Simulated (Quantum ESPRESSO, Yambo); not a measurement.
A series of runs on InSe (GaSe-type monolayer).

The cell holds 4 atoms: 2 In and 2 Se. Cell: a = 4.088 Å, b = 4.088 Å, c = 19.000 Å, α = 90.0°, β = 90.0°, γ = 120.0°. Vacuum lies along c.

```xyz
4
Lattice="4.0881 0.0000 0.0000 -2.0441 3.5404 0.0000 0.0000 0.0000 19.0000" Properties=species:S:1:pos:R:3
In    0.0000    2.3603   10.9127
In    0.0000    2.3603    8.0873
Se    2.0441    1.1801   12.1859
Se    2.0441    1.1801    6.8141
```

The structure was relaxed with PBE. The runs that relaxed it are not among those shown.

Bethe-Salpeter runs on one mesh (6×6×1) under biaxial strain per length, each on levels shifted by its own G0W0 run. Program: Yambo 5.3.0.

| run | strain (%) | binding (eV) | lowest exciton (eV) |
| --- | --- | --- | --- |
| -2 % | -2 | 0.783 | 2.396 |
| +0 % | 0 | 0.774 | 2.043 |
| +2 % | 2 | 0.760 | 1.676 |

Q: Fit the last column against the strain by a straight line and predict the withheld run, -1 % (strain = -1). How good is the prediction?

Least squares: the means are x = 0 and y = 2.038 eV; Σ(x − x̄)(y − ȳ) = -1.439 and Σ(x − x̄)² = 8, so the slope is -0.1798.

lowest exciton: 2.038 −0.1798 x eV, with an r.m.s. residual of 0.003 eV. It predicts 2.218 eV; the run gave 2.233 eV, a miss of +0.015 eV, 2 % of the range of the series. The prediction is good.

At zero strain the line moves by −180 meV per % and the binding by −6, so the direct gap moves by their sum, −186. One mesh does not settle the size of the binding.

Limits: not at the basis limit; no spin-orbit coupling.

Wall times in the study that this comes from, which may hold more runs than are used here (PBE, InSe, 4 atoms, cutoff 104 Ry), on shared hosts:

| program | run | k-mesh | bands | hardware | runs | wall time |
| --- | --- | --- | --- | --- | --- | --- |
| Quantum ESPRESSO's pw.x | SCF | 9×9×1 | – | 4 MPI ranks of Arm Neoverse V1 | 4 | 1.9 to 2.4 min each |
| Quantum ESPRESSO's pw.x | states at fixed density | 6×6×1 | 123 | 4 MPI ranks of Arm Neoverse V1 | 4 | 82 to 95 s each |

Each time is that of one step. Some steps read the files of earlier runs, which need not all be listed here.

[Paths, hosts, dates, memory and timing lines, banners, echoed tables and standing remarks are left out of the program output.]

[Logs are printed without paths, hosts, clocks, repeated set-up lines and the standing remarks that a program may print on its own settings, such as how far it seeks lower states.]

[Runs of the session that timed out or met a known fault of the program may be left out.]

[Hosts, paths, dates, database ids (printed as entryN), source tags and the programs' standing remarks are cut or masked in the printed files.]

[This study's Quantum ESPRESSO runs used version 7.5.]
